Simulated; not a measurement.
# Phonon-limited resistivity of ZrSc in the Bh ordering, part 2 of 4

The plan: relax ZrSc in the Bh ordering, check its phonons, and, if the lattice is stable, compute its Eliashberg function and ρ(T).

DFT LDA, scalar-relativistic, plane waves, PAW.

So far. Step 3 (Relaxing cell and atoms): The largest force is now zero by symmetry and the largest stress component 0.016 GPa. Step 4 (Tight relaxation): The largest force is now zero by symmetry and the largest stress component 0.0069 GPa, small enough for phonons. The relaxed cell has a = 3.183, c = 5.015 Å (conventional setting).

The structure was built from a prototype and need not be the compound's stable phase.

## 5. Lattice stability: q 2×2×1, k 6×6×3

Before any scattering is computed, the phonons show whether the structure is a minimum.

File input.yaml:

```yaml
crystal:
  lattice:
    - [3.1828549634, 0.0, 0.0]
    - [-1.5914274817, 2.7564332549, 0.0]
    - [0.0, 0.0, 5.015332911]
  atoms:
    - { symbol: Sc, position: [0.3333333333, 0.6666666667, 0.25] }
    - { symbol: Zr, position: [0.6666666667, 0.3333333333, 0.75] }
kpoints:
  mp_grid: { grid: [6, 6, 3] }
hamiltonian:
  xc: lda
scf:
  occupations: { method: methfessel_paxton, width: 0.2 }
output:
  eigenvalues: true
phonons:
  method: dfpt
  qmesh: [2, 2, 1]
  temperatures: { t_max: 1000, t_step: 50 }
  qpath:
    path:
      - [[0.0, 0.0, 0.0], [0.5, 0.0, 0.0], [0.33333333, 0.33333333, 0.0], [0.0, 0.0, 0.0], [0.0, 0.0, 0.5], [0.5, 0.0, 0.5], [0.33333333, 0.33333333, 0.5], [0.0, 0.0, 0.5]]
      - [[0.5, 0.0, 0.5], [0.5, 0.0, 0.0]]
      - [[0.33333333, 0.33333333, 0.5], [0.33333333, 0.33333333, 0.0]]
    npoints: 10
```

Command:

```
> dft run input.yaml --threads 4 --pin off --max-ram 8192MiB --backend cpu --events-out ev --progress --plain --runs-dir out
```

Numbers of over 12 decimals in the logs are rounded to 6 here.

Output:

```text
[...]
Crystal: 2 atoms, lattice volume = 44.001 Å³
Basis set: ecut = 420 eV, 857 PW (Γ), exchange–correlation on 48×48×72 points (8 copies of the dense FFT grid, shifted against one another)
Bands: 16, of which v1, the nominal top of the filled ones, is band 12 counted from 1 (11 counted from 0)
Symmetry: 12 space group operations
k-points: 14 of 108 (time reversal used)
[...]
SCF iter   1: F=—  HF=-6166.500927 eV  |F-HF|=—  |Δ(HF+E_count)|=         —  Δρ=6.06e-3  dr2=2.09e-2  ethr=1.77e-3  ⟨swp⟩=4.1  Hψ=864  notcnv=0
[...]
SCF iter   9: F=-6166.498083 eV  HF=-6166.498083 eV  |F-HF|=0.00e0  |Δ(HF+E_count)|=    0.00e0  S|Δr|=    0.00e0  Δρ=4.61e-8  dr2=5.36e-13  ethr=1.00e-12  ⟨swp⟩=5.2  Hψ=939  notcnv=0
SCF 1 converged in 9 iterations: F = -6166.498083 eV  dr2 = 5.36e-13
[...]
phonons: the bands overlap, so this run is a metal and interpolates without the dipole-dipole term. If the crystal is really an insulator or semiconductor, its LO-TO splitting is missing
NSCF: frozen V_eff on 14 k-points
[...]
DFPT response loops at q = (0, 0, 0) (fractional): preconditioner auto → Kerker (q_TF=auto, 2.449 Å⁻¹) (partly filled bands, converged f_vac=0.000); β = 1.00, the filter's whole step (`scf.mixing.beta` (0.50) is not read by the response loops under this deck's `scf.mixing.preconditioner`; to damp them name `kerker` or `kerker_dos`, under which they read `scf.mixing.beta`, and type it under 1.00, their step now; both keys bind the ground state too); Broyden in place of MSR1
[...]
SCF converged after 9 iterations
Stability not checked: this state was not tested for a lower state beside it, because cold or Methfessel-Paxton smearing, or corrected tetrahedra, fill the levels in a way that the test cannot read (fill_not_monotonic; see scf.lower_state_search)
Free energy (F): -6166.498083 eV
[...]
Internal energy: -6166.489574 eV  (E = F + TS)
E sigma→0 (E₀):  -6166.495955 eV
Entropy (-TS):   -0.008509 eV (-4.254 meV/atom)
Fermi energy:    12.414902 eV
[...]
--- Band table (eV; the first three rows and the last of 14) ---
  k-point 0: bands = [... 8 lower, 6.9895, 9.9322, 13.6622, 13.6622, 13.7055, 14.0754, 14.4989, 14.4989]
  k-point 1: bands = [... 8 lower, 7.8315, 9.5320, 12.7798, 13.4572, 13.4572, 13.6107, 14.0489, 14.0489]
  k-point 2: bands = [... 8 lower, 7.7104, 10.5283, 12.6611, 12.7279, 14.0209, 14.3581, 14.3991, 14.4271]
  k-point 13: bands = [... 8 lower, 11.2493, 11.4059, 11.7209, 11.7633, 12.5570, 13.1255, 14.5989, 15.5527]
--- Phonons (Γ-DFPT): 4 representative perturbations + reference (Σ response iterations 12) ---
  ASR residual: 2.013e-5 → 0.000e0 eV/Å²; symmetrization residual: 1.428e-6 eV/Å²
  ASR residual per site (eV/Å²): 1.56e-5 2.01e-5
  Γ frequencies (cm⁻¹): 0.00 0.00 0.00 68.12 68.12 164.55
--- Phonons (arbitrary-q DFPT): 2 irreducible q on the 2×2×1 mesh ---
  q = [0.0000, 0.0000, 0.0000] (star 1, of the zone-centre solve; hermiticity 9.53e-7, symmetrization 4.21e-12): -0.00 0.00 0.00 68.12 68.12 164.55
  q = [0.0000, -0.5000, 0.0000] (star 3, 6 solved perturbations on 26 of 108 k-point pairs; hermiticity 4.58e-7, symmetrization 4.87e-14): 88.48 97.37 146.11 174.42 184.77 230.61
  sum rule: each row above includes the acoustic sum rule's correction from the zone centre's row sums; it moved no ω² by more than (0.31 cm⁻¹)²
  mesh force constants: q→R imaginary residual 1.47e-17; ASR residual 2.013e-5 → 0.000e0 eV/Å²; symmetrization residual 4.441e-15 eV/Å²
  interpolated dispersion: 93 rows × 6 modes
  density of states and harmonic sums: on the 22×22×12 q-mesh, interpolated from the force constants of a 2×2×1 supercell (no non-analytic term)
  largest difference from the sums on the solved wave vectors: F 1.32e-1 eV, S 1.96e-4 and C_V 6.46e-5 eV/K
  zero-point energy: 0.051273 eV/cell   skipped modes (ω ≤ 0): 3   left out of the sums: 8.61e-5 of the cell's modes: C_V's classical limit lies that fraction below 3 k_B per atom; for a crystal, a wire or a layer, F and S can be off by more, and a phonons.interpolated_qmesh denser along its periods is the remedy for the sampling
```

Elapsed: 4.5 s, on 4 threads of Arm Neoverse V2, shared host; peak memory 0.44 GiB; 16 s of CPU time.

Reading the cycles: dr2 is the Hartree energy of the density residual (eV), the measure of convergence; HF is the Harris–Foulkes estimate of the energy, which meets the free energy F at convergence.

Numbers from this step:

* zero point energy: 0.05127 eV/cell
* share of imaginary modes in the plain interpolation between solved wavevectors: 0
* highest frequency, solved or plainly interpolated: 230.6 cm⁻¹
* Debye temperature (second moment): 270 K

Solved on the 2×2×1 mesh alone; all other wavevectors are interpolated, and an axis with one point has no dispersion of its own. Phonon branches along the path, in cm⁻¹:

```
    point  branch 1  branch 2  branch 3  branch 4  branch 5  branch 6
        Γ         0         0         0        68        68       165
  halfway        57        66       103       140       170       172
        M        88        97       146       174       185       231
  halfway       105       116       146       167       195       228
        K       126       133       144       154       213       219
  halfway        68        87       109       155       172       184
        Γ         0         0         0        68        68       165
  halfway        24        24        58        64        64       154
        A        39        39        56        56        94       135
  halfway        93       107       110       125       144       168
        L       123       125       146       152       167       230
  halfway       124       132       146       153       185       226
        H       126       144       144       154       213       213
  halfway       103       113       117       142       146       181
        A        39        39        56        56        94       135
jump to L       123       125       146       152       167       230
  halfway       103       110       146       166       178       231
        M        88        97       146       174       185       231
jump to H       126       144       144       154       213       213
  halfway       126       138       144       154       213       216
        K       126       133       144       154       213       219
```

The phonon branches as a text plot (rows in cm⁻¹):

```
    226 |       ***** *                   ****           ****
    216 |      *     * **                *    ****           ****
    207 |     *     * *  *              *     * *
    197 |          *   *                          *
    187 |    *  ***     *              *     *   *          *
    178 |    *****                          *      *      ***
    168 |**** *   **   ********       *   **             ***
    159 |    *      ***   *    **        *    *** * *    *   ****
    149 |   *   *****            *     ******** ****     ****
    139 |      *     ***  *       ****** *   ***** ******    ****
    130 |     *     *** *  *            * *** *****  *       ****
    120 |  ***     ** ** *           *********   ****    *
    110 |         **   **  *          ***          **    **
    101 | **    ***     **  *       ** *           ****   ***
     91 | *    ***        * *     *****             *  **  **
     82 |   ****         *   *   *                   **
     72 |*    *           ** ***    **               * *
     62 |  * *                  ** ***                **
     53 |   *             ***     * *                 * *
     43 | ***              *       *                   **
     34 |  *                *    **
     24 |**                 ** **
     14 |*                   * *
      5 |                     *
         Γ      M    K        Γ   A       L    H       A|L M|H  K
```

Among the solved wavevectors the lowest mode, translations apart, is 68.1 cm⁻¹, so these are real on this k mesh.

## 6. Resistivity: q 2×2×1, k 6×6×3, scattering 12×12×8

The cheapest meshes give a first estimate and the cost of a run.

input.yaml: that of step 5 with these lines changed.

```diff
@@ -26 +26,5 @@
     npoints: 10
+  electrical_resistivity:
+    mesh: [12, 12, 8]
+    temperatures: [20.0, 50.0, 77.0, 100.0, 150.0, 200.0, 300.0, 400.0, 600.0, 800.0]
+  electron_occupations: "off"
```

Output:

```text
[...]
Crystal: 2 atoms, lattice volume = 44.001 Å³
Basis set: ecut = 420 eV, 857 PW (Γ), exchange–correlation on 48×48×72 points (8 copies of the dense FFT grid, shifted against one another)
Bands: 16, of which v1, the nominal top of the filled ones, is band 12 counted from 1 (11 counted from 0)
Symmetry: 12 space group operations
k-points: 14 of 108 (time reversal used)
[...]
SCF iter   1: F=—  HF=-6166.500927 eV  |F-HF|=—  |Δ(HF+E_count)|=         —  Δρ=6.06e-3  dr2=2.09e-2  ethr=1.77e-3  ⟨swp⟩=4.1  Hψ=864  notcnv=0
[...]
SCF iter   9: F=-6166.498083 eV  HF=-6166.498083 eV  |F-HF|=0.00e0  |Δ(HF+E_count)|=    0.00e0  S|Δr|=    0.00e0  Δρ=4.61e-8  dr2=5.36e-13  ethr=1.00e-12  ⟨swp⟩=5.2  Hψ=939  notcnv=0
SCF 1 converged in 9 iterations: F = -6166.498083 eV  dr2 = 5.36e-13
[...]
SCF iter   1: F=—  HF=-6166.500927 eV  |F-HF|=—  |Δ(HF+E_count)|=         —  Δρ=6.06e-3  dr2=2.09e-2  ethr=1.77e-3  ⟨swp⟩=4.1  Hψ=864  notcnv=0
[...]
SCF iter   9: F=-6166.498083 eV  HF=-6166.498083 eV  |F-HF|=9.09e-13  |Δ(HF+E_count)|=  2.73e-12  S|Δr|=    0.00e0  Δρ=4.60e-8  dr2=5.28e-13  ethr=1.00e-12  ⟨swp⟩=3.0  Hψ=543  notcnv=0
SCF 2 converged in 9 iterations: F = -6166.498083 eV  dr2 = 5.28e-13
[...]
SCF converged after 9 iterations
[...]
Free energy (F): -6166.498083 eV
[...]
Internal energy: -6166.489574 eV  (E = F + TS)
E sigma→0 (E₀):  -6166.495955 eV
Entropy (-TS):   -0.008509 eV (-4.254 meV/atom)
Fermi energy:    12.414902 eV
[...]
--- Band table (eV; the first three rows and the last of 14) ---
  k-point 0: bands = [... 8 lower, 6.9895, 9.9322, 13.6622, 13.6622, 13.7055, 14.0754, 14.4989, 14.4989]
  k-point 1: bands = [... 8 lower, 7.8315, 9.5320, 12.7798, 13.4572, 13.4572, 13.6107, 14.0489, 14.0489]
  k-point 2: bands = [... 8 lower, 7.7104, 10.5283, 12.6611, 12.7279, 14.0209, 14.3581, 14.3991, 14.4271]
  k-point 13: bands = [... 8 lower, 11.2493, 11.4059, 11.7209, 11.7633, 12.5570, 13.1255, 14.5989, 15.5527]
[...]
ASR residual: 3.686e-5 → 0.000e0 eV/Å²; symmetrization residual: 1.754e-7 eV/Å²
  ASR residual per site (eV/Å²): 1.84e-5 3.69e-5
  Γ frequencies (cm⁻¹): 0.00 0.00 0.00 68.12 68.12 164.55
--- Phonons (arbitrary-q DFPT): 2 irreducible q on the 2×2×1 mesh ---
[...]
interpolated dispersion: 93 rows × 6 modes
[...]
--- Electrical resistivity: potentials and phonons of a 2×2×1 supercell ---
  scattering by harmonic phonons alone, with no dipole-dipole term; scattering by other electrons, impurities, surfaces and spin disorder is left out, and so is spin–orbit coupling
  the resistivity is that of a variational response, whose dependence on the energy is improved iteratively
  at the Fermi level of each mesh (of a tensor a third of its trace):
           mesh   spin    states/(eV spin)  plasma energy (eV)         λ      λ_tr    ħω_log (meV)
        12×12×8                     1.9039              3.8163    1.0168    1.0613          15.144
          6×6×4                     2.0687              3.3600    1.0273    1.1311          15.906
  resistivity on the deck's mesh, µΩ·cm:
     T (K)       trace/3  mesh converged            xx            yy            zz    lowest order   relaxation time
     20.00     1.5293e-1              no     1.3268e-1     1.3268e-1     1.9342e-1       2.5145e-1         2.1244e-1
     50.00      4.1698e0              no      4.0055e0      4.0055e0      4.4984e0        5.2863e0          4.6133e0
     77.00      1.1943e1              no      1.1660e1      1.1660e1      1.2509e1        1.3363e1          1.2687e1
    100.00      1.9406e1              no      1.9028e1      1.9028e1      2.0163e1        2.0735e1          2.0352e1
    150.00      3.5299e1              no      3.4686e1      3.4686e1      3.6525e1        3.6533e1          3.6665e1
    200.00      5.0437e1              no      4.9524e1      4.9524e1      5.2263e1        5.1849e1          5.2216e1
    300.00      7.9362e1              no      7.7541e1      7.7541e1      8.3004e1        8.1464e1          8.1919e1
    400.00      1.0682e2              no      1.0357e2      1.0357e2      1.1334e2        1.0994e2          1.1007e2
    600.00      1.5783e2              no      1.5004e2      1.5004e2      1.7341e2        1.6402e2          1.6219e2
    800.00      2.0494e2              no      1.9078e2      1.9078e2      2.3324e2        2.1518e2          2.1016e2
  mean free path at 20 K (of a tensor a third of its trace): 929 nm by what each carries, 703 by the Fermi surface alone
  Hall coefficient in a weak field at 20 K (a third of the trace): 1.301e-10 m³/C (as a tensor it moves by 9.0 % between the two finest meshes); by each state's relaxation time: (none: it, or that of a finer mesh, parts from a neighbouring mesh's by over half of the finer one's); by a constant relaxation time: 1.494e-10 m³/C
[...]
the resistivity times a path that all electrons share, by the Fermi surface of the deck's mesh alone (a third of the trace): 1.053e-15 Ω·m²
  not converged in the mesh (λ; λ_tr; the resistivity at 20 K by 15.91 %; the resistivity at 50 K by 32.32 %; the resistivity at 77 K by 33.50 %; the resistivity at 100 K by 31.98 %; the resistivity at 150 K by 28.46 %; the resistivity at 200 K by 26.97 %; the resistivity at 300 K by 26.58 %; the resistivity at 400 K by 25.84 %; the resistivity at 600 K by 22.89 %; the resistivity at 800 K by 20.88 %): between neighb [...]
  vibrations of 4 cells: unjudged by the run; compare a larger repeat
  the changes of the potential over all sites missed a rigid shift's by 0.00 % (the site terms' by 0.01 %)
  between the force constants' wavevectors the phonons are obtained by Fourier interpolation alone: phonons.electron_occupations is off
```

The job ended after 27 s (4 threads; peak memory 0.64 GiB).

Numbers from this step:

* resistivity at 300 K: 79.36 μΩ cm, mean of the axes
* coupling constant λ: 1.017
* density of states at the Fermi level: 1.904 states/eV a spin and cell
* log mean phonon energy ħω_log: 15.14 meV
* transport coupling constant λ_tr: 1.115, 1.115, 0.9543 (xx, yy, zz)
* Drude plasma energy: 3.954, 3.954, 3.526 eV (xx, yy, zz)
* resistivity times mean free path: 10.04, 10.04, 11.5 × 10⁻¹⁶ Ω m² (xx, yy, zz)
* second-moment phonon energy ħω₂: 17.38 meV, from the broadened α²F curve
* coupling λ by branch: 0.195, 0.112, 0.251, 0.153, 0.155, 0.151 (branches by rank of frequency)

The Eliashberg function α²F has structure finer than the step of the table below, so its rows give means over 1 meV, whole bins alone (the curve runs from 0.112 to 28.5 meV). Peaks (meV: height): α²F 15.1: 0.560, 18.0: 1.81, 20.9: 0.737, 27.4: 0.770; α²F tr 15.1: 0.643, 18.0: 2.12, 19.3: 0.762, 27.4: 0.636.

The Eliashberg function α²F by phonon energy; means over each step:

```
phonon energy (meV)      α²F   α²F tr
                  1   1.8e-4   8.1e-5
                  2  0.00216  0.00101
                  3  0.00858  0.00463
                  4   0.0182   0.0109
                  5   0.0326   0.0214
                  6   0.0443   0.0347
                  7   0.0571   0.0499
                  8   0.0802   0.0734
                  9    0.135    0.114
                 10    0.198    0.177
                 11    0.278    0.291
                 12    0.352    0.400
                 13    0.406    0.486
                 14    0.460    0.553
                 15    0.528    0.599
                 16    0.371    0.424
                 17    0.545    0.679
                 18    0.987     1.10
                 19    0.426    0.567
                 20    0.614    0.672
                 21    0.651    0.571
                 22    0.263    0.243
                 23    0.246    0.210
                 24    0.253    0.192
                 25    0.255    0.177
                 26    0.236    0.197
                 27    0.431    0.389
```

By its own test the run is not converged in the mesh. λ = 1.02 and 79.4 μΩ cm at 300 K. The run's own test puts 27 % between its two finest meshes on the component of the resistivity at 300 K that moves most, so it is not converged.

## 7. Electron–phonon run: q 3×3×2, k 9×9×4, scattering 12×12×8

The next rung changes the q mesh, which sets the reach of the force constants and couplings; the k mesh of the density and its response; the phonon self-energy between the q points, now taken in.

input.yaml: that of step 6 with these lines changed.

```diff
@@ -9,3 +9,3 @@
 kpoints:
-  mp_grid: { grid: [6, 6, 3] }
+  mp_grid: { grid: [9, 9, 4] }
 hamiltonian:
@@ -18,3 +18,3 @@
   method: dfpt
-  qmesh: [2, 2, 1]
+  qmesh: [3, 3, 2]
   temperatures: { t_max: 1000, t_step: 50 }
@@ -29,2 +29 @@
     temperatures: [20.0, 50.0, 77.0, 100.0, 150.0, 200.0, 300.0, 400.0, 600.0, 800.0]
-  electron_occupations: "off"
```

Output:

```text
[...]
Crystal: 2 atoms, lattice volume = 44.001 Å³
Basis set: ecut = 420 eV, 857 PW (Γ), exchange–correlation on 48×48×72 points (8 copies of the dense FFT grid, shifted against one another)
Bands: 16, of which v1, the nominal top of the filled ones, is band 12 counted from 1 (11 counted from 0)
Symmetry: 12 space group operations
k-points: 36 of 324 (time reversal used)
[...]
600.00      1.9580e2              no      1.8986e2      1.8986e2      2.0768e2        2.2070e2          1.9447e2
    800.00      2.5300e2              no      2.4047e2      2.4047e2      2.7806e2        2.8741e2          2.5027e2
[...]
vibrations of 18 cells: unjudged by the run; compare a larger repeat
[...]
at the force constants' own smearing the fine mesh and the k-points of their solves give squared frequencies that differ by 63.0 % of the larger at the most, at (0.3333, 0.3333, -0.5)
[key lines of the parts left out:]
SCF converged after 9 iterations
Free energy (F): -6166.475708 eV
Fermi energy:    12.367116 eV
```

Wall time 2.2 min (4 threads); peak memory 2.2 GiB.

Numbers from this step:

```
zero point energy                                 : 0.05221 eV/cell
highest frequency, solved or plainly interpolated : 221.9 cm⁻¹
Debye temperature (second moment)                 : 275 K
resistivity at 300 K                              : 100.1 μΩ cm, mean of the axes
coupling constant λ                               : 1.128
density of states at the Fermi level              : 1.819 states/eV a spin and cell
log mean phonon energy ħω_log                     : 12.63 meV
transport coupling constant λ_tr                  : 1.513, 1.513, 1.066 (xx, yy, zz)
Drude plasma energy                               : 4.034, 4.034, 3.408 eV (xx, yy, zz)
resistivity times mean free path                  : 9.537, 9.537, 12.31 × 10⁻¹⁶ Ω m² (xx, yy, zz)
second-moment phonon energy ħω₂                   : 15.48 meV, from the broadened α²F curve
coupling λ by branch                              : 0.486, 0.132, 0.151, 0.128, 0.128, 0.104 (branches by rank of frequency)
```

Resistivity, by row:

```
T (K)  ρ_xx (μΩ cm)   ρ_yy    ρ_zz  ρ by Ziman's lowest order, mean  ρ by relaxation times, mean  within 2 % of the coarser mesh
   20         0.401  0.401  0.3968                           0.9785                       0.4228                              no
   50         7.333  7.333   7.144                            10.01                        7.293                              no
   77          17.4   17.4   17.14                            21.14                        17.37                              no
  100         26.47  26.47   26.26                            30.94                        26.49                              no
  150         45.77  45.77   45.71                            51.92                        45.86                              no
  200         64.35  64.35   64.51                            72.36                         64.5                              no
  300         99.63  99.63   101.2                            111.9                        100.1                              no
  400         132.2  132.2   137.1                            149.6                        133.5                              no
  600         189.9  189.9   207.7                            220.7                        194.5                              no
  800         240.5  240.5   278.1                            287.4                        250.3                              no
```

The run reports squared frequencies that differ by up to 63 % between the solve mesh and the fine mesh. By its own test the run is not converged in the mesh. λ = 1.13 and 100 μΩ cm at 300 K, against 1.02 and 79.4 in the run with q 2×2×1, k 6×6×3, scattering 12×12×8 (+10.9 % and +26.1 %). The run's own test puts 22 % between its two finest meshes on the component of the resistivity at 300 K that moves most. By the run's own test λ moves by 14 % between its two finest scattering meshes.

(Continued in part 3 of 4.)

[Logs are printed without paths, hosts, clocks, repeated set-up lines and the standing remarks that a program may print on its own settings, such as how far it seeks lower states.]

[Hosts, paths, dates, database ids (printed as entryN), source tags and the programs' standing remarks are cut or masked in the printed files.]
